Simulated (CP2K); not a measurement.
# NEXAFS of nitrosomethane from linear-response TDDFT, part 2 of 3

Wanted: line positions and strengths at the N K and C K edges of nitrosomethane.

CP2K 2026.2; core excitations of nitrosomethane by linear-response TDDFT with core-valence separation.

So far. Step 2 (Relaxing the start structure): The optimisation converged. Bond lengths (Å): C1–N2 1.487, N2–O3 1.222, C–H 1.097 to 1.100. Step 4 (GW2X correction, N K edge): Against PBEh(45%) in aug-cc-pVTZ, the leading line moves by +4.66 eV, to 398.79 eV.

## 6. GW2X correction, C K edge

Level of this step: core excitations by linear-response TDDFT with core-valence separation, all-electron GAPW, PBEh(45%), GW2X correction of the core level (CP2K).

Changed: GW2X switched on. The orbitals of the earlier run with this functional and basis are copied in, so most of the SCF is skipped.

run.inp reads:

```
&GLOBAL
  PROJECT mol
  RUN_TYPE ENERGY
  PRINT_LEVEL LOW
  PREFERRED_DIAG_LIBRARY SCALAPACK
&END GLOBAL
&FORCE_EVAL
  &DFT
    BASIS_SET_FILE_NAME EMSL_BASIS_SETS
    POTENTIAL_FILE_NAME POTENTIAL
    AUTO_BASIS RI_XAS MEDIUM
    CHARGE 0
    &MGRID
      CUTOFF 300
      REL_CUTOFF 50
      NGRIDS 5
    &END MGRID
    &QS
      METHOD GAPW
    &END QS
    &POISSON
      PERIODIC NONE
      PSOLVER WAVELET
    &END POISSON
    &SCF
      SCF_GUESS RESTART
      EPS_SCF 1.0E-07
      MAX_SCF 60
    &END SCF
    &XC
      &XC_FUNCTIONAL
        &HYB_GGA_XC_PBEH
          _BETA 0.45
        &END HYB_GGA_XC_PBEH
      &END XC_FUNCTIONAL
      &HF
        FRACTION 0.45
        &MEMORY
          MAX_MEMORY 3600
        &END MEMORY
      &END HF
    &END XC
    &XAS_TDP
      &DONOR_STATES
        DEFINE_EXCITED BY_INDEX
        ATOM_LIST 1
        STATE_TYPES 1s
        N_SEARCH 3
        LOCALIZE
      &END DONOR_STATES
      TAMM_DANCOFF T
      N_EXCITED 30
      GRID C 150 200
      &KERNEL
        RI_REGION 3
        &XC_FUNCTIONAL
          &HYB_GGA_XC_PBEH
            _BETA 0.45
          &END HYB_GGA_XC_PBEH
        &END XC_FUNCTIONAL
        &EXACT_EXCHANGE
          FRACTION 0.45
        &END EXACT_EXCHANGE
      &END KERNEL
      &GW2X
      &END GW2X
    &END XAS_TDP
    &LOCALIZE
    &END LOCALIZE
  &END DFT
  &SUBSYS
    &CELL
      ABC 11 11 11
      PERIODIC NONE
    &END CELL
    &TOPOLOGY
      &CENTER_COORDINATES
      &END CENTER_COORDINATES
    &END TOPOLOGY
    &COORD
      C    -0.431896    0.036388    0.033047
      N     0.906140   -0.608771    0.109589
      O     1.819939    0.123514   -0.241436
      H    -0.859953   -0.012958    1.045573
      H    -1.058561   -0.604577   -0.605169
      H    -0.375670    1.066405   -0.341604
    &END COORD
    &KIND C
      BASIS_SET aug-cc-pVTZ
      POTENTIAL ALL
    &END KIND
    &KIND N
      BASIS_SET aug-cc-pVTZ
      POTENTIAL ALL
    &END KIND
    &KIND O
      BASIS_SET aug-cc-pVTZ
      POTENTIAL ALL
    &END KIND
    &KIND H
      BASIS_SET aug-cc-pVTZ
      POTENTIAL ALL
    &END KIND
  &END SUBSYS
&END FORCE_EVAL
```

Launch:

```bash
OMP_NUM_THREADS=2 cp2k.psmp -i run.inp -o run.out
```

Numbers of over 12 decimals in the logs are rounded to 6 here.

The log of the run:

```text
 [... SCF ...]
 Total energy:                                              -169.667386
 [...]
  # Start of calculations for donor state of type 1s for atom   1 of kind C
    The following localized MO(s) have been associated with the donor state(s)
    based on the overlap with the components of a minimal STO basis:
                                             Spin   MO index     overlap(sum)
                                                1          3          1.00050
[...]
4                        0.000012
      Final GW2X shift for this donor MO (eV):   5.274687
    Calculations done:
    First singlet XAS excitation energy (eV):                286.934142
    Ionization potentials for XPS (GW2X):                    292.073423
  !===========================================================================!
  !     End of TDDFPT driven X-rays absorption spectroscopy calculations      !
  !===========================================================================!
 ENERGY| Total FORCE_EVAL ( QS ) energy [hartree]           -168.882300
```

Run time: 43 s. Hardware: 2 threads of Intel Xeon Platinum 8259CL at 2.50GHz (Skylake/Cascade Lake), shared host; peak memory 2.5 GiB; 72 s of CPU time.

The closing ENERGY line (-168.882 Ha) differs from the SCF total energy (-169.667 Ha); it is printed after the GW2X step and isn't used here.

Against PBEh(45%) in aug-cc-pVTZ, the leading line moves by +5.28 eV, to 289.56 eV.

| atom | GW2X shift (eV) | core ionisation energy (eV) | leading line (eV) | term value (eV) |
| --- | --- | --- | --- | --- |
| C1 | 5.27 | 292.07 | 289.56 | 2.51 |

## 7. Another functional, N K edge

Changed: functional from PBEh(45%) to PBE0.

run.inp reads:

```
&GLOBAL
  PROJECT mol
  RUN_TYPE ENERGY
  PRINT_LEVEL LOW
  PREFERRED_DIAG_LIBRARY SCALAPACK
&END GLOBAL
&FORCE_EVAL
  &DFT
    BASIS_SET_FILE_NAME EMSL_BASIS_SETS
    POTENTIAL_FILE_NAME POTENTIAL
    AUTO_BASIS RI_XAS MEDIUM
    CHARGE 0
    &MGRID
      CUTOFF 300
      REL_CUTOFF 50
      NGRIDS 5
    &END MGRID
    &QS
      METHOD GAPW
    &END QS
    &POISSON
      PERIODIC NONE
      PSOLVER WAVELET
    &END POISSON
    &SCF
      SCF_GUESS ATOMIC
      EPS_SCF 1.0E-07
      MAX_SCF 60
    &END SCF
    &XC
      &XC_FUNCTIONAL
        &HYB_GGA_XC_PBEH
        &END HYB_GGA_XC_PBEH
      &END XC_FUNCTIONAL
      &HF
        FRACTION 0.25
        &MEMORY
          MAX_MEMORY 3600
        &END MEMORY
      &END HF
    &END XC
    &XAS_TDP
      &DONOR_STATES
        DEFINE_EXCITED BY_INDEX
        ATOM_LIST 2
        STATE_TYPES 1s
        N_SEARCH 3
        LOCALIZE
      &END DONOR_STATES
      TAMM_DANCOFF T
      N_EXCITED 30
      GRID N 150 200
      &KERNEL
        RI_REGION 3
        &XC_FUNCTIONAL
          &HYB_GGA_XC_PBEH
          &END HYB_GGA_XC_PBEH
        &END XC_FUNCTIONAL
        &EXACT_EXCHANGE
          FRACTION 0.25
        &END EXACT_EXCHANGE
      &END KERNEL
    &END XAS_TDP
    &LOCALIZE
    &END LOCALIZE
  &END DFT
  &SUBSYS
    &CELL
      ABC 11 11 11
      PERIODIC NONE
    &END CELL
    &TOPOLOGY
      &CENTER_COORDINATES
      &END CENTER_COORDINATES
    &END TOPOLOGY
    &COORD
      C    -0.431896    0.036388    0.033047
      N     0.906140   -0.608771    0.109589
      O     1.819939    0.123514   -0.241436
      H    -0.859953   -0.012958    1.045573
      H    -1.058561   -0.604577   -0.605169
      H    -0.375670    1.066405   -0.341604
    &END COORD
    &KIND C
      BASIS_SET aug-cc-pVTZ
      POTENTIAL ALL
    &END KIND
    &KIND N
      BASIS_SET aug-cc-pVTZ
      POTENTIAL ALL
    &END KIND
    &KIND O
      BASIS_SET aug-cc-pVTZ
      POTENTIAL ALL
    &END KIND
    &KIND H
      BASIS_SET aug-cc-pVTZ
      POTENTIAL ALL
    &END KIND
  &END SUBSYS
&END FORCE_EVAL
```

The log of the run:

```text
 [... SCF ...]
 Total energy:                                              -169.668313
 [...]
  # Start of calculations for donor state of type 1s for atom   2 of kind N
    The following localized MO(s) have been associated with the donor state(s)
    based on the overlap with the components of a minimal STO basis:
                                             Spin   MO index     overlap(sum)
                                                1          2          0.99916
    The next best overlap for spin 1 is 0.00000 for MO with index    1
    Mulliken population analysis retricted to the associated MO(s) yields:
                                                  Spin  MO index     charge
                                                     1         2      1.000
    Calculations done:
    First singlet XAS excitation energy (eV):                388.252207
  !===========================================================================!
  !     End of TDDFPT driven X-rays absorption spectroscopy calculations      !
  !===========================================================================!
 ENERGY| Total FORCE_EVAL ( QS ) energy [hartree]           -169.668313
```

Run time: 86 s. Hardware: 2 threads; peak memory 2.3 GiB; 2.5 min of CPU time.

Against PBEh(45%) in aug-cc-pVTZ, the leading line moves by -5.88 eV, to 388.25 eV; the strength of N2's goes from 0.0755 to 0.0638. The next line of N2 over the strength cut lies 5.52 eV higher, against 7.83.

## 8. Another functional, C K edge

Changed: functional from PBEh(45%) to PBE0. The orbitals of the earlier run with this functional and basis are copied in, so most of the SCF is skipped.

run.inp reads:

```
&GLOBAL
  PROJECT mol
  RUN_TYPE ENERGY
  PRINT_LEVEL LOW
  PREFERRED_DIAG_LIBRARY SCALAPACK
&END GLOBAL
&FORCE_EVAL
  &DFT
    BASIS_SET_FILE_NAME EMSL_BASIS_SETS
    POTENTIAL_FILE_NAME POTENTIAL
    AUTO_BASIS RI_XAS MEDIUM
    CHARGE 0
    &MGRID
      CUTOFF 300
      REL_CUTOFF 50
      NGRIDS 5
    &END MGRID
    &QS
      METHOD GAPW
    &END QS
    &POISSON
      PERIODIC NONE
      PSOLVER WAVELET
    &END POISSON
    &SCF
      SCF_GUESS RESTART
      EPS_SCF 1.0E-07
      MAX_SCF 60
    &END SCF
    &XC
      &XC_FUNCTIONAL
        &HYB_GGA_XC_PBEH
        &END HYB_GGA_XC_PBEH
      &END XC_FUNCTIONAL
      &HF
        FRACTION 0.25
        &MEMORY
          MAX_MEMORY 3600
        &END MEMORY
      &END HF
    &END XC
    &XAS_TDP
      &DONOR_STATES
        DEFINE_EXCITED BY_INDEX
        ATOM_LIST 1
        STATE_TYPES 1s
        N_SEARCH 3
        LOCALIZE
      &END DONOR_STATES
      TAMM_DANCOFF T
      N_EXCITED 30
      GRID C 150 200
      &KERNEL
        RI_REGION 3
        &XC_FUNCTIONAL
          &HYB_GGA_XC_PBEH
          &END HYB_GGA_XC_PBEH
        &END XC_FUNCTIONAL
        &EXACT_EXCHANGE
          FRACTION 0.25
        &END EXACT_EXCHANGE
      &END KERNEL
    &END XAS_TDP
    &LOCALIZE
    &END LOCALIZE
  &END DFT
  &SUBSYS
    &CELL
      ABC 11 11 11
      PERIODIC NONE
    &END CELL
    &TOPOLOGY
      &CENTER_COORDINATES
      &END CENTER_COORDINATES
    &END TOPOLOGY
    &COORD
      C    -0.431896    0.036388    0.033047
      N     0.906140   -0.608771    0.109589
      O     1.819939    0.123514   -0.241436
      H    -0.859953   -0.012958    1.045573
      H    -1.058561   -0.604577   -0.605169
      H    -0.375670    1.066405   -0.341604
    &END COORD
    &KIND C
      BASIS_SET aug-cc-pVTZ
      POTENTIAL ALL
    &END KIND
    &KIND N
      BASIS_SET aug-cc-pVTZ
      POTENTIAL ALL
    &END KIND
    &KIND O
      BASIS_SET aug-cc-pVTZ
      POTENTIAL ALL
    &END KIND
    &KIND H
      BASIS_SET aug-cc-pVTZ
      POTENTIAL ALL
    &END KIND
  &END SUBSYS
&END FORCE_EVAL
```

The log of the run:

```text
 [... SCF ...]
 Total energy:                                              -169.668313
 [...]
  # Start of calculations for donor state of type 1s for atom   1 of kind C
    The following localized MO(s) have been associated with the donor state(s)
    based on the overlap with the components of a minimal STO basis:
                                             Spin   MO index     overlap(sum)
                                                1          3          1.00104
    The next best overlap for spin 1 is 0.00000 for MO with index    1
    Mulliken population analysis retricted to the associated MO(s) yields:
                                                  Spin  MO index     charge
                                                     1         3      1.002
    Calculations done:
    First singlet XAS excitation energy (eV):                274.804189
  !===========================================================================!
  !     End of TDDFPT driven X-rays absorption spectroscopy calculations      !
  !===========================================================================!
 ENERGY| Total FORCE_EVAL ( QS ) energy [hartree]           -169.668313
```

It took 38 s on 2 threads; peak memory 2.3 GiB; 63 s of CPU time.

Against PBEh(45%) in aug-cc-pVTZ, the leading line moves by -6.34 eV, to 277.94 eV; the strength of C1's goes from 0.0175 to 0.0064, so the two may not be the same state. The next line of C1 over the strength cut lies 0.82 eV higher, against 0.87.

## 9. GW2X on another functional, N K edge

Changed: functional from PBEh(45%) to PBE0 and GW2X switched on. The orbitals of the earlier run with this functional and basis are copied in, so most of the SCF is skipped.

run.inp reads:

```
&GLOBAL
  PROJECT mol
  RUN_TYPE ENERGY
  PRINT_LEVEL LOW
  PREFERRED_DIAG_LIBRARY SCALAPACK
&END GLOBAL
&FORCE_EVAL
  &DFT
    BASIS_SET_FILE_NAME EMSL_BASIS_SETS
    POTENTIAL_FILE_NAME POTENTIAL
    AUTO_BASIS RI_XAS MEDIUM
    CHARGE 0
    &MGRID
      CUTOFF 300
      REL_CUTOFF 50
      NGRIDS 5
    &END MGRID
    &QS
      METHOD GAPW
    &END QS
    &POISSON
      PERIODIC NONE
      PSOLVER WAVELET
    &END POISSON
    &SCF
      SCF_GUESS RESTART
      EPS_SCF 1.0E-07
      MAX_SCF 60
    &END SCF
    &XC
      &XC_FUNCTIONAL
        &HYB_GGA_XC_PBEH
        &END HYB_GGA_XC_PBEH
      &END XC_FUNCTIONAL
      &HF
        FRACTION 0.25
        &MEMORY
          MAX_MEMORY 3600
        &END MEMORY
      &END HF
    &END XC
    &XAS_TDP
      &DONOR_STATES
        DEFINE_EXCITED BY_INDEX
        ATOM_LIST 2
        STATE_TYPES 1s
        N_SEARCH 3
        LOCALIZE
      &END DONOR_STATES
      TAMM_DANCOFF T
      N_EXCITED 30
      GRID N 150 200
      &KERNEL
        RI_REGION 3
        &XC_FUNCTIONAL
          &HYB_GGA_XC_PBEH
          &END HYB_GGA_XC_PBEH
        &END XC_FUNCTIONAL
        &EXACT_EXCHANGE
          FRACTION 0.25
        &END EXACT_EXCHANGE
      &END KERNEL
      &GW2X
      &END GW2X
    &END XAS_TDP
    &LOCALIZE
    &END LOCALIZE
  &END DFT
  &SUBSYS
    &CELL
      ABC 11 11 11
      PERIODIC NONE
    &END CELL
    &TOPOLOGY
      &CENTER_COORDINATES
      &END CENTER_COORDINATES
    &END TOPOLOGY
    &COORD
      C    -0.431896    0.036388    0.033047
      N     0.906140   -0.608771    0.109589
      O     1.819939    0.123514   -0.241436
      H    -0.859953   -0.012958    1.045573
      H    -1.058561   -0.604577   -0.605169
      H    -0.375670    1.066405   -0.341604
    &END COORD
    &KIND C
      BASIS_SET aug-cc-pVTZ
      POTENTIAL ALL
    &END KIND
    &KIND N
      BASIS_SET aug-cc-pVTZ
      POTENTIAL ALL
    &END KIND
    &KIND O
      BASIS_SET aug-cc-pVTZ
      POTENTIAL ALL
    &END KIND
    &KIND H
      BASIS_SET aug-cc-pVTZ
      POTENTIAL ALL
    &END KIND
  &END SUBSYS
&END FORCE_EVAL
```

The log of the run:

```text
 [... SCF ...]
 Total energy:                                              -169.668313
 [...]
  # Start of calculations for donor state of type 1s for atom   2 of kind N
    The following localized MO(s) have been associated with the donor state(s)
    based on the overlap with the components of a minimal STO basis:
                                             Spin   MO index     overlap(sum)
                                                1          2          0.99916
[...]
4                        0.000017
      Final GW2X shift for this donor MO (eV):  13.038899
    Calculations done:
    First singlet XAS excitation energy (eV):                401.291101
    Ionization potentials for XPS (GW2X):                    407.990330
  !===========================================================================!
  !     End of TDDFPT driven X-rays absorption spectroscopy calculations      !
  !===========================================================================!
 ENERGY| Total FORCE_EVAL ( QS ) energy [hartree]           -168.872690
```

Elapsed: 41 s, on 2 threads; peak memory 2.5 GiB; 69 s of CPU time.

The closing ENERGY line (-168.873 Ha) differs from the SCF total energy (-169.668 Ha); it is printed after the GW2X step and isn't used here.

Against PBEh(45%) in aug-cc-pVTZ, the leading line moves by +7.16 eV, to 401.29 eV. The next line of N2 over the strength cut lies 5.52 eV higher, against 7.83.

| atom | GW2X shift (eV) | core ionisation energy (eV) | leading line (eV) | term value (eV) |
| --- | --- | --- | --- | --- |
| N2 | 13.04 | 407.99 | 401.29 | 6.70 |

(Continued in part 3 of 3.)

[Banner, clock and machine lines of the logs are left out without a mark of their own.]

[Logs are printed without paths, hosts, clocks, repeated set-up lines and the standing remarks that a program may print on its own settings, such as how far it seeks lower states.]

[Hosts, paths, dates, database ids (printed as entryN), source tags and the programs' standing remarks are cut or masked in the printed files.]
